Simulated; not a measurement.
**SnPt (model cell, started as wurtzite): modes against epitaxial strain**

How do the modes of SnPt (model cell, started as wurtzite) change when it is clamped to substrates of other lattice constants?

Main program and level: unnamed code; DFT PBEsol, scalar-relativistic, plane waves, PAW.

The structure was built from a prototype and need not be the compound's stable phase.

**1. Set-up**

It takes space group P6_3mc (No. 186, hexagonal). Conventional cell: a = 4.336 Å, b = 4.336 Å, c = 7.081 Å, α = 90.00°, β = 90.00°, γ = 120.00°. Nearest to Pt lie 4 Sn at 2.66 Å. Sn has 4 Pt at 2.66 Å nearest. Farther neighbours are not listed.

**2. Relaxation**

Harmonic phonons are second derivatives at a point where the forces vanish, and they are wanted at zero stress, so atoms and cell are relaxed first.

Contents of input.yaml:

```yaml
crystal:
  lattice:
    - [4.33641, 0.0, 0.0]
    - [-2.16821, 3.75544, 0.0]
    - [0.0, 0.0, 7.08136]
  atoms:
    - { symbol: Pt, position: [0.333333, 0.666667, 0.0] }
    - { symbol: Pt, position: [0.666667, 0.333333, 0.5] }
    - { symbol: Sn, position: [0.333333, 0.666667, 0.375] }
    - { symbol: Sn, position: [0.666667, 0.333333, 0.875] }
kpoints:
  mp_grid: { grid: [12, 12, 6] }
hamiltonian:
  xc: pbesol
scf:
  occupations: { method: gaussian, width: 0.1 }
output:
  forces: true
  stress: true
  eigenvalues: true
relax:
  adjacent_minimum: "off"
  f_tol: 0.005
  max_steps: 80
  cell: { stress_tol: 0.05 }
```

Command:

```bash
dft run input.yaml --threads 8 --pin off --max-ram 14336MiB --backend cpu --events-out ev --progress --plain --runs-dir out
```

Numbers of over 12 decimals in the logs are rounded to 6 here.

What it wrote:

```text
Warning: the atoms were moved onto the symmetric positions of the space group found under crystal.symmetry.tolerance 1.0e-5 (fractional; no operation is sought that the atoms, as they stand in a round, miss by more than twice it, and no atom is moved by as much as it), and the run uses the moved positions. Before a round's move an operation carried an atom to 4.34e-6 Å from where it should land, the largest such dist [...]
Engine: dft, aarch64-unknown-linux-gnu
Pseudopotentials: kind: paw
Pseudopotential: Pt, paw, valence charge 18, recommended cutoff 420 eV (normal), Pt.paw
Pseudopotential: Sn, paw, valence charge 14, recommended cutoff 420 eV (normal), Sn.paw
Functional definition: PBEsol
  exchange = pbesol_x
  correlation = pbesol_c
Crystal: 4 atoms, lattice volume = 115.321 Å³
Basis set: ecut = 420 eV, 2273 PW (Γ), exchange–correlation on 60×60×96 points (8 copies of the dense FFT grid, shifted against one another)
Bands: 39, of which v1, the nominal top of the filled ones, is band 32 counted from 1 (31 counted from 0)
Symmetry: 12 space group operations
Space group: P63mc (ITA 186), of the structure as read, at distance tolerance 4.9e-5 Å
k-points: 76 of 864 (time reversal used)
Non-local potential: Pt, projectors of the file, l = 0: 3, l = 1: 2, l = 2: 2, l = 3: 1
Non-local potential: Sn, projectors of the file, l = 0: 2, l = 1: 2, l = 2: 2, l = 3: 2
PAW form: soft (Blöchl's): semilocal exchange-correlation on the pseudo side does not see the compensation charge
PAW frozen core: Pt, regenerated for the run's functional, and the local potential with it (the file was generated under x = pbe(κ = 0.804, μ = 0.219515), c = pbe(β = 0.066725))
PAW frozen core: Sn, regenerated for the run's functional, and the local potential with it (the file was generated under x = pbe(κ = 0.804, μ = 0.219515), c = pbe(β = 0.066725))
PAW one-centre angular grid: Pt, 590 points (default); XC on 64 Gauss nodes
PAW one-centre angular grid: Sn, 590 points (default); XC on 64 Gauss nodes
Initial density: superposition of atomic densities (neutral atoms: chi_scale 0, normalization atom), corrected by the library's trained network
Initial wavefunctions: pseudopotential atomic-orbital guess
Functional: x = pbesol(κ = 0.804, μ = 0.123457), c = pbesol(β = 0.046)
SCF iter   1: F=—  HF=-36667.174194 eV  |F-HF|=—  |Δ(HF+E_count)|=         —  Δρ=3.07e-3  dr2=1.06e-2  ethr=1.77e-3  ⟨swp⟩=6.6  Hψ=12043  notcnv=0
preconditioner: auto → LDOS  [metal: Δε(μ)=0.030 eV  Ē_g=14.365 eV  σ=0.100 eV  W_gap=0.16  n_scr=34 (ndim 8)  ℏωp=24.0 eV  f_vac=0.075  D(μ)=1.39/eV (n_scr^D=2)  β→1.0]
SCF iter   2: F=—  HF=-36667.174356 eV  |F-HF|=—  |Δ(HF+E_count)|=   1.62e-4  Δρ=2.77e-3  dr2=1.06e-2  ethr=1.65e-5  ⟨swp⟩=2.5  Hψ=5828  notcnv=0  defer=2
SCF iter   3: F=—  HF=-36667.171508 eV  |F-HF|=—  |Δ(HF+E_count)|=   2.85e-3  Δρ=3.58e-4  dr2=1.60e-4  ethr=1.65e-5  ⟨swp⟩=3.0  Hψ=5082  notcnv=0  defer=2
SCF iter   4: F=—  HF=-36667.171488 eV  |F-HF|=—  |Δ(HF+E_count)|=   2.01e-5  Δρ=8.18e-5  dr2=8.75e-6  ethr=2.50e-7  ⟨swp⟩=2.0  Hψ=3830  notcnv=0  defer=2
SCF iter   5: F=—  HF=-36667.171495 eV  |F-HF|=—  |Δ(HF+E_count)|=   6.98e-6  Δρ=1.61e-5  dr2=3.22e-7  ethr=1.37e-8  ⟨swp⟩=2.0  Hψ=4601  notcnv=0  defer=2
SCF iter   6: F=-36667.171495 eV  HF=-36667.171495 eV  |F-HF|=4.65e-9  |Δ(HF+E_count)|=   2.08e-7  Δρ=4.55e-6  dr2=3.79e-8  ethr=1.56e-10  ⟨swp⟩=9.9  Hψ=13331  notcnv=0
SCF 1 converged in 6 iterations: F = -36667.171495 eV  dr2 = 3.79e-8
  greatest PAW one-centre occupation: 1.000 electrons in one spin orbital (limit 2), on the Pt atom at site 1 (counted from 0), in its partial waves of l = 0
relax step   1: F+E_penalty+E_count = -36667.17149508 eV  Δ(F+E_penalty+E_count) = +0.000e0 eV  max|allowed force component| = 4.786e-2 eV/Å  Δτ_max = 0.0000 Å  P = -6.073 GPa  Ω = 115.321 Å³  (6 SCF iters, dr2 threshold 1.00e-7 eV, accepted)
Crystal: 4 atoms, lattice volume = 99.878 Å³
Basis set: ecut = 420 eV, 1967 PW (Γ), exchange–correlation on 60×60×96 points (8 copies of the dense FFT grid, shifted against one another)
Initial density: handed on by an earlier stage of this run
Initial wavefunctions: those handed on with the density
iter 1 solved again at ethr=2.27e-4 eV; its pass at ethr=3.10e-3 eV (dr2=1.45e-1 eV) is discarded
SCF iter   1: F=—  HF=-36667.294505 eV  |F-HF|=—  |Δ(HF+E_count)|=         —  Δρ=1.02e-2  dr2=1.47e-1  ethr=2.27e-4  ⟨swp⟩=1.0  Hψ=16469  notcnv=0
preconditioner: auto → LDOS  [metal: Δε(μ)=0.060 eV  Ē_g=15.126 eV  σ=0.100 eV  W_gap=0.33  n_scr=22 (ndim 8)  ℏωp=25.7 eV  f_vac=0.035  D(μ)=1.23/eV (n_scr^D=2)  β→1.0]
SCF iter   2: F=—  HF=-36667.303880 eV  |F-HF|=—  |Δ(HF+E_count)|=   9.37e-3  Δρ=1.12e-2  dr2=1.75e-1  ethr=2.27e-4  ⟨swp⟩=3.0  Hψ=6484  notcnv=0
SCF iter   3: F=—  HF=-36667.264436 eV  |F-HF|=—  |Δ(HF+E_count)|=   3.94e-2  Δρ=4.63e-4  dr2=1.25e-4  ethr=2.27e-4  ⟨swp⟩=2.0  Hψ=4640  notcnv=0  defer=132
SCF iter   4: F=—  HF=-36667.264586 eV  |F-HF|=—  |Δ(HF+E_count)|=   1.50e-4  Δρ=1.80e-4  dr2=2.74e-5  ethr=1.95e-7  ⟨swp⟩=2.9  Hψ=5287  notcnv=0  defer=132
SCF iter   5: F=—  HF=-36667.264579 eV  |F-HF|=—  |Δ(HF+E_count)|=   7.13e-6  Δρ=3.73e-5  dr2=1.64e-6  ethr=4.29e-8  ⟨swp⟩=2.0  Hψ=4585  notcnv=0  defer=132
SCF iter   6: F=-36667.264579 eV  HF=-36667.264579 eV  |F-HF|=4.72e-8  |Δ(HF+E_count)|=   1.67e-7  Δρ=9.83e-6  dr2=9.76e-8  ethr=6.25e-10  ⟨swp⟩=9.9  Hψ=13217  notcnv=0
SCF 2 converged in 6 iterations: F = -36667.264579 eV  dr2 = 9.76e-8
relax step   2: F+E_penalty+E_count = -36667.26457938 eV  Δ(F+E_penalty+E_count) = -9.308e-2 eV  max|allowed force component| = 7.633e-2 eV/Å  Δτ_max = 0.0031 Å  P = +6.047 GPa  Ω = 99.878 Å³  energy of the carried Pulay correction = +5.390e-3 eV  (6 SCF iters, dr2 threshold 4.00e-7 eV, accepted)
Crystal: 4 atoms, lattice volume = 107.022 Å³
Basis set: ecut = 420 eV, 2093 PW (Γ), exchange–correlation on 60×60×96 points (8 copies of the dense FFT grid, shifted against one another)
iter 1 solved again at ethr=5.46e-5 eV; its pass at ethr=3.10e-3 eV (dr2=3.50e-2 eV) is discarded
SCF iter   1: F=—  HF=-36667.373849 eV  |F-HF|=—  |Δ(HF+E_count)|=         —  Δρ=4.87e-3  dr2=3.70e-2  ethr=5.46e-5  ⟨swp⟩=2.3  Hψ=14718  notcnv=0
preconditioner: auto → LDOS  [metal: Δε(μ)=0.092 eV  Ē_g=14.746 eV  σ=0.100 eV  W_gap=0.45  n_scr=34 (ndim 8)  ℏωp=24.9 eV  f_vac=0.055  D(μ)=1.49/eV (n_scr^D=2)  β→1.0]
SCF iter   2: F=—  HF=-36667.374059 eV  |F-HF|=—  |Δ(HF+E_count)|=   2.10e-4  Δρ=4.88e-3  dr2=3.58e-2  ethr=5.46e-5  ⟨swp⟩=3.0  Hψ=6132  notcnv=0
SCF iter   3: F=—  HF=-36667.366652 eV  |F-HF|=—  |Δ(HF+E_count)|=   7.41e-3  Δρ=4.95e-4  dr2=3.30e-4  ethr=5.46e-5  ⟨swp⟩=2.0  Hψ=4056  notcnv=0
SCF iter   4: F=—  HF=-36667.366564 eV  |F-HF|=—  |Δ(HF+E_count)|=   8.71e-5  Δρ=9.50e-5  dr2=7.11e-6  ethr=5.16e-7  ⟨swp⟩=2.0  Hψ=5457  notcnv=0
SCF iter   5: F=—  HF=-36667.366565 eV  |F-HF|=—  |Δ(HF+E_count)|=   4.30e-7  Δρ=1.98e-5  dr2=5.06e-7  ethr=1.11e-8  ⟨swp⟩=2.0  Hψ=4648  notcnv=0
SCF iter   6: F=-36667.366565 eV  HF=-36667.366565 eV  |F-HF|=9.33e-9  |Δ(HF+E_count)|=   9.99e-8  Δρ=5.73e-6  dr2=3.59e-8  ethr=6.25e-10  ⟨swp⟩=8.4  Hψ=12576  notcnv=0
SCF 3 converged in 6 iterations: F = -36667.366565 eV  dr2 = 3.59e-8
  greatest PAW one-centre occupation: 1.000 electrons in one spin orbital (limit 2), on the Pt atom at site 0 (counted from 0), in its partial waves of l = 0
relax step   3: F+E_penalty+E_count = -36667.36656497 eV  Δ(F+E_penalty+E_count) = -1.020e-1 eV  max|allowed force component| = 8.302e-3 eV/Å  Δτ_max = 0.0047 Å  P = -0.908 GPa  Ω = 107.022 Å³  energy of the carried Pulay correction = +2.803e-3 eV  (6 SCF iters, dr2 threshold 4.00e-7 eV, accepted)
[...]
relax step   4: F+E_penalty+E_count = -36667.37047085 eV  Δ(F+E_penalty+E_count) = -3.906e-3 eV  max|allowed force component| = 7.231e-3 eV/Å  Δτ_max = 0.0021 Å  P = -0.041 GPa  Ω = 105.945 Å³  energy of the carried Pulay correction = +3.182e-3 eV  (5 SCF iters, dr2 threshold 4.00e-7 eV, accepted)
[...]
relax step   5: F+E_penalty+E_count = -36667.37123966 eV  Δ(F+E_penalty+E_count) = -7.688e-4 eV  max|allowed force component| = 4.190e-3 eV/Å  Δτ_max = 0.0111 Å  P = -0.004 GPa  Ω = 105.843 Å³  energy of the carried Pulay correction = +3.218e-3 eV  (6 SCF iters, dr2 threshold 2.02e-8 eV, accepted)
[...]
relax step   6: F+E_penalty+E_count = -36667.37131635 eV  Δ(F+E_penalty+E_count) = -7.669e-5 eV  max|allowed force component| = 5.927e-4 eV/Å  Δτ_max = 0.0029 Å  P = +0.001 GPa  Ω = 105.815 Å³  energy of the carried Pulay correction = +3.228e-3 eV  (5 SCF iters, dr2 threshold 7.51e-9 eV, accepted)
Initial wavefunctions: pseudopotential atomic-orbital guess (no wavefunctions were taken with the density)
iter 1 solved again at ethr=6.69e-8 eV; its pass at ethr=3.10e-3 eV (dr2=4.28e-5 eV) is discarded
SCF iter   1: F=—  HF=-36667.367829 eV  |F-HF|=—  |Δ(HF+E_count)|=         —  Δρ=1.62e-4  dr2=4.51e-6  ethr=6.69e-8  ⟨swp⟩=4.3  Hψ=20249  notcnv=0
SCF iter   2: F=—  HF=-36667.367831 eV  |F-HF|=—  |Δ(HF+E_count)|=   1.73e-6  Δρ=3.84e-5  dr2=1.01e-6  ethr=7.04e-9  ⟨swp⟩=2.0  Hψ=5392  notcnv=0
SCF iter   3: F=—  HF=-36667.367831 eV  |F-HF|=—  |Δ(HF+E_count)|=   3.87e-7  Δρ=1.27e-5  dr2=1.81e-7  ethr=1.58e-9  ⟨swp⟩=2.0  Hψ=5392  notcnv=0
SCF iter   4: F=—  HF=-36667.367831 eV  |F-HF|=—  |Δ(HF+E_count)|=   4.79e-8  Δρ=1.88e-6  dr2=2.82e-9  ethr=2.83e-10  ⟨swp⟩=3.0  Hψ=5304  notcnv=0
SCF iter   5: F=—  HF=-36667.367831 eV  |F-HF|=—  |Δ(HF+E_count)|=   1.30e-9  Δρ=5.12e-7  dr2=2.53e-10  ethr=4.41e-12  ⟨swp⟩=2.0  Hψ=4745  notcnv=0
SCF iter   6: F=-36667.367831 eV  HF=-36667.367831 eV  |F-HF|=1.46e-11  |Δ(HF+E_count)|=  2.91e-11  Δρ=4.94e-8  dr2=1.80e-12  ethr=1.00e-12  ⟨swp⟩=5.6  Hψ=10752  notcnv=0
SCF 7 converged in 6 iterations: F = -36667.367831 eV  dr2 = 1.80e-12
relax step   7: F+E_penalty+E_count = -36667.36783079 eV  Δ(F+E_penalty+E_count) = +3.486e-3 eV  max|allowed force component| = 9.065e-4 eV/Å  Δτ_max = 0.0000 Å  P = +0.009 GPa  Ω = 105.815 Å³  stress off target by 2.11e-2 GPa  SCF on the basis re-selected at this cell (its energy is not comparable with the rows above)  (6 SCF iters)
basis re-selected at this cell: Δ(F+E_penalty+E_count) = +3.486e-3 eV, ΔP = +0.008 GPa vs the last step (what re-selecting the basis moved, of the pressure what is left beyond the Pulay correction that the steps carried, after the strain that the cell walked since its last selection, with what the two solves' SCF thresholds leave and, on support functions, any second-order correction that the steps lacked; it is no m [...]
SCF converged after 6 iterations
Free energy (F): -36667.367831 eV
Harris-Foulkes:  -36667.367831 eV  (|F-HF|=1.46e-11)
Internal energy: -36667.359506 eV  (E = F + TS)
E sigma→0 (E₀):  -36667.363668 eV
Entropy (-TS):   -0.008325 eV (-2.081 meV/atom)
Fermi energy:    10.755399 eV
--- Per-component energies (eV) ---
  E_band       = -854.322736
  E_kinetic    = 1655.595437
  E_local      = -7031.335916  (includes V_loc(G=0)·N_el)
  E_nonlocal   = 348.461001
  E_hartree    = 3136.078956
  E_xc         = -1277.476105
  E_vxc        = -796.598222  (∫ρ·V_xc dr)
  E_paw        = -26769.222421  (= ΣΔE_a)
  E_vpaw       = -1302.603281  (= ΣTr[D̂ρ^β])
  E_aug_tail   = 0.000361  (compensation charges beyond the density's cutoff)
  E_ewald      = -6730.604460
  E_core_change = 1.143642  (= ΣΔE_core)
  E_smearing   = -0.008325  (= −TS)
  E_closure    = -0.000000  (closes the sum)
  Σ components = -36667.367831   (vs F -36667.367831, Δ=0.00e0)
--- Forces (eV/Å), atoms counted from 1 ---
  atom   1  Pt     0.00000000    -0.00000000     0.00090643
  atom   2  Pt    -0.00000000     0.00000000     0.00090643
  atom   3  Sn     0.00000000    -0.00000000    -0.00090650
  atom   4  Sn    -0.00000000     0.00000000    -0.00090650
  max |Σ_I F_I| component: 1.48e-7 eV/Å
--- Stress (GPa, compression-positive) ---
        0.002204       0.000000       0.000000
        0.000000       0.002204       0.000000
        0.000000       0.000000       0.021122
  P = ⅓ Tr σ = 0.0085 GPa (0.085 kbar)
--- Band table (eV; the first three rows and the last of 76) ---
  k-point 0: bands = [... 28 lower, 8.2686, 8.2686, 8.5306, 14.0707, 14.0707, 15.8525, 16.1105, 16.1658, ... 3 higher]
  k-point 1: bands = [... 28 lower, 8.2620, 8.2620, 8.9692, 14.1791, 14.1791, 14.5563, 16.1788, 16.2527, ... 3 higher]
  k-point 2: bands = [... 28 lower, 8.2353, 8.2353, 10.0237, 12.9686, 14.4958, 14.4958, 15.6150, 15.6150, ... 3 higher]
  k-point 75: bands = [... 28 lower, 8.4505, 8.4505, 9.3203, 9.3203, 10.4094, 10.4094, 12.8575, 12.8575, ... 3 higher]
--- Relaxed structure (6 steps of the walk, 6 accepted, 1 SCFs on fresh bases) ---
  F+E_penalty+E_count = -36667.36783079 eV   max|allowed force component| = 9.065e-4 eV/Å   (the final SCF, on the basis selected at the relaxed cell)
  cell:  # Å, volume = 105.8148 Å³
    - [4.178968, 2.781942554976373e-6, 0]
    - [-2.089486, 3.619091, 0]
    - [0, 0, 6.996449]
  atoms:
    - { symbol: Pt, position: [0.333333, 0.666667, 0.00247404] }
    - { symbol: Pt, position: [0.666667, 0.333333, 0.502474] }
    - { symbol: Sn, position: [0.333333, 0.666667, 0.372526] }
    - { symbol: Sn, position: [0.666667, 0.333333, 0.872526] }
```

Elapsed: 85 s, on 8 threads of Arm Neoverse N1, shared host; peak memory 0.67 GiB; 7.4 min of CPU time.

Step by step:

```tsv
step	energy less that of the first step (eV)	largest force component (eV/Å)	pressure (GPa)	volume (Å³)
1	0.0000	0.0479	-6.07	115.32
2	-0.0931	0.0763	6.05	99.88
3	-0.1951	0.0083	-0.91	107.02
4	-0.1990	0.0072	-0.04	105.94
5	-0.1997	0.0042	0.00	105.84
6	-0.1998	0.0006	0.00	105.81
7*	-0.1963	0.0009	0.01	105.81
```

Relaxation steps marked * repeat the geometry before them on a plane-wave basis chosen anew for their cell, so energy and pressure can jump there.

Forces are held to the 12 operations that the run works with; a distortion that breaks them can't arise in this run.

```tsv
conventional cell, symmetrised	before	after	change
a (Å)	4.336	4.179	-3.6 %
b (Å)	4.336	4.179	-3.6 %
c (Å)	7.081	6.996	-1.2 %
volume (Å³/atom)	28.83	26.45	-8.2 %
```

The atoms that moved most (Å, as changes of fractional coordinates times the final cell):

```tsv
atom	dx	dy	dz	length
Sn4	0.000	0.000	-0.017	0.017
Pt1	0.000	0.000	0.017	0.017
Pt2	0.000	0.000	0.017	0.017
Sn3	0.000	0.000	-0.017	0.017
```

The relaxed structure:

```xyz
4
Lattice="4.1790 0.0000 0.0000 -2.0895 3.6191 0.0000 0.0000 0.0000 6.9964" Properties=species:S:1:pos:R:3 pbc="T T T"
Pt    0.0000    2.4127    0.0173
Pt    2.0895    1.2064    3.5155
Sn    0.0000    2.4127    2.6064
Sn    2.0895    1.2064    6.1046
```

Numbers from this step:

```yaml
pressure: 0.008510 GPa
volume_per_atom: 26.45 Å³
gap_on_the_k_mesh: 0 eV
```

In this step the volume went from 28.83 to 26.45 Å³/atom.

**3. Bringing the structure to rest**

The relaxation is repeated from its end on the same settings, as a check that it has come to rest.

input.yaml, the sections that differ from step 2:

```yaml
crystal:
  lattice:
    - [4.1789680188, 2.7819e-06, 0.0]
    - [-2.0894864186, 3.6190910749, 0.0]
    - [0.0, 0.0, 6.9964485742]
  atoms:
    - { symbol: Pt, position: [0.3333333333, 0.6666666667, 0.0024740384] }
    - { symbol: Pt, position: [0.6666666667, 0.3333333333, 0.5024740384] }
    - { symbol: Sn, position: [0.3333333333, 0.6666666667, 0.3725259616] }
    - { symbol: Sn, position: [0.6666666667, 0.3333333333, 0.8725259616] }
output:
  forces: true
  stress: true
  eigenvalues: true
  write_density: true
  write_potential: true
  elf: true
  volumetric_format: npy
# kpoints, hamiltonian, scf, relax: as in step 2
```

What it wrote:

```text
[...]
Crystal: 4 atoms, lattice volume = 105.815 Å³
Basis set: ecut = 420 eV, 2045 PW (Γ), exchange–correlation on 60×60×96 points (8 copies of the dense FFT grid, shifted against one another)
Bands: 39, of which v1, the nominal top of the filled ones, is band 32 counted from 1 (31 counted from 0)
Symmetry: 12 space group operations
[...]
k-points: 76 of 864 (time reversal used)
[...]
cell:  # Å, volume = 105.8148 Å³
    - [4.178968, 2.7819022686004174e-6, 0.0]
    - [-2.089486, 3.619091, 0.0]
    - [0.0, 0.0, 6.9964485742]
  atoms:
    - { symbol: Pt, position: [0.333333, 0.666667, 0.00247404] }
    - { symbol: Pt, position: [0.666667, 0.333333, 0.5024740384] }
    - { symbol: Sn, position: [0.333333, 0.666667, 0.3725259616] }
    - { symbol: Sn, position: [0.666667, 0.333333, 0.872526] }
[key lines of the parts left out:]
SCF converged after 5 iterations
Free energy (F): -36667.367831 eV
Fermi energy:    10.755400 eV
P = ⅓ Tr σ = 0.0085 GPa (0.085 kbar)
```

Run time: 25 s. Hardware: 8 threads; peak memory 0.66 GiB.

Little changed from the start: no atom moved by 0.005 Å and no cell edge by 0.1 %.

Numbers from this step:

- pressure: 0.008511 GPa

In this step the volume went from 26.45 to 26.45 Å³/atom.

**4. Tight relaxation**

Phonons need a cell at rest on their own settings, so the relaxation is repeated with tight tolerances on forces and stress, using the mesh and the filling of the phonon run that follows.

input.yaml, the sections that differ from step 3:

```yaml
scf:
  occupations: { method: methfessel_paxton, width: 0.15 }
output:
  forces: true
  stress: true
  eigenvalues: true
relax:
  adjacent_minimum: "off"
  f_tol: 0.001
  max_steps: 60
  cell: { stress_tol: 0.01 }
# crystal, kpoints, hamiltonian: as in step 3
```

What it wrote:

```text
[...]
Crystal: 4 atoms, lattice volume = 105.815 Å³
Basis set: ecut = 420 eV, 2045 PW (Γ), exchange–correlation on 60×60×96 points (8 copies of the dense FFT grid, shifted against one another)
Bands: 39, of which v1, the nominal top of the filled ones, is band 32 counted from 1 (31 counted from 0)
Symmetry: 12 space group operations
[...]
k-points: 76 of 864 (time reversal used)
[...]
--- Relaxed structure (4 steps of the walk, 4 accepted, 1 SCFs on fresh bases) ---
[...]
cell:  # Å, volume = 105.8097 Å³
    - [4.175880, 2.779846405304241e-6, 0]
    - [-2.087942, 3.616417, 0]
    - [0, 0.0, 7.006463]
  atoms:
    - { symbol: Pt, position: [0.333333, 0.666667, 0.00271532] }
    - { symbol: Pt, position: [0.666667, 0.333333, 0.502715] }
    - { symbol: Sn, position: [0.333333, 0.666667, 0.372285] }
    - { symbol: Sn, position: [0.666667, 0.333333, 0.872285] }
[key lines of the parts left out:]
SCF converged after 4 iterations
Free energy (F): -36667.364023 eV
Fermi energy:    10.757834 eV
P = ⅓ Tr σ = -0.0008 GPa (-0.008 kbar)
```

Elapsed: 56 s, on 8 threads; peak memory 0.66 GiB; 4.4 min of CPU time.

The steps of the relaxation:

```tsv
step	energy less that of the first step (eV)	largest force component (eV/Å)	pressure (GPa)	volume (Å³)
1	0.0000	0.0003	0.01	105.81
2	0.0000	0.0015	-0.01	105.83
3	0.0000	0.0010	-0.01	105.82
4	0.0000	0.0002	0.00	105.81
5*	0.0000	0.0002	0.00	105.81
```

Relaxation steps marked * repeat the geometry before them on a plane-wave basis chosen anew for their cell, so energy and pressure can jump there.

The run keeps the 12 symmetry operations that it works with, so distortions that break them were not tested.

```tsv
conventional cell, symmetrised	before	after	change
a (Å)	4.179	4.176	-0.1 %
b (Å)	4.179	4.176	-0.1 %
c (Å)	6.996	7.006	+0.1 %
volume (Å³/atom)	26.45	26.45	-0.0 %
```

The relaxed structure:

```cif
data_structure
_symmetry_space_group_name_H-M 'P 1'
_symmetry_Int_Tables_number 1
_cell_length_a 4.1759
_cell_length_b 4.1759
_cell_length_c 7.0065
_cell_angle_alpha 90.000
_cell_angle_beta 90.000
_cell_angle_gamma 120.000
_cell_volume 105.81
loop_
_atom_site_label
_atom_site_type_symbol
_atom_site_fract_x
_atom_site_fract_y
_atom_site_fract_z
_atom_site_occupancy
Pt1 Pt 0.33333 0.66667 0.00272 1
Pt2 Pt 0.66667 0.33333 0.50272 1
Sn3 Sn 0.33333 0.66667 0.37228 1
Sn4 Sn 0.66667 0.33333 0.87228 1
```

Numbers from this step:

| Property | Result |
| --- | --- |
| pressure | -7.82e-4 GPa |

The largest force component left is 0.17 meV/Å and the pressure is -0.001 GPa, within the tolerances set. The cell now holds 26.45 Å³/atom.

[end of part 1 of 3]

[Logs are printed without paths, hosts, clocks, repeated set-up lines and the standing remarks that a program may print on its own settings, such as how far it seeks lower states.]

[Hosts, paths, dates, database ids (printed as entryN), source tags and the programs' standing remarks are cut or masked in the printed files.]
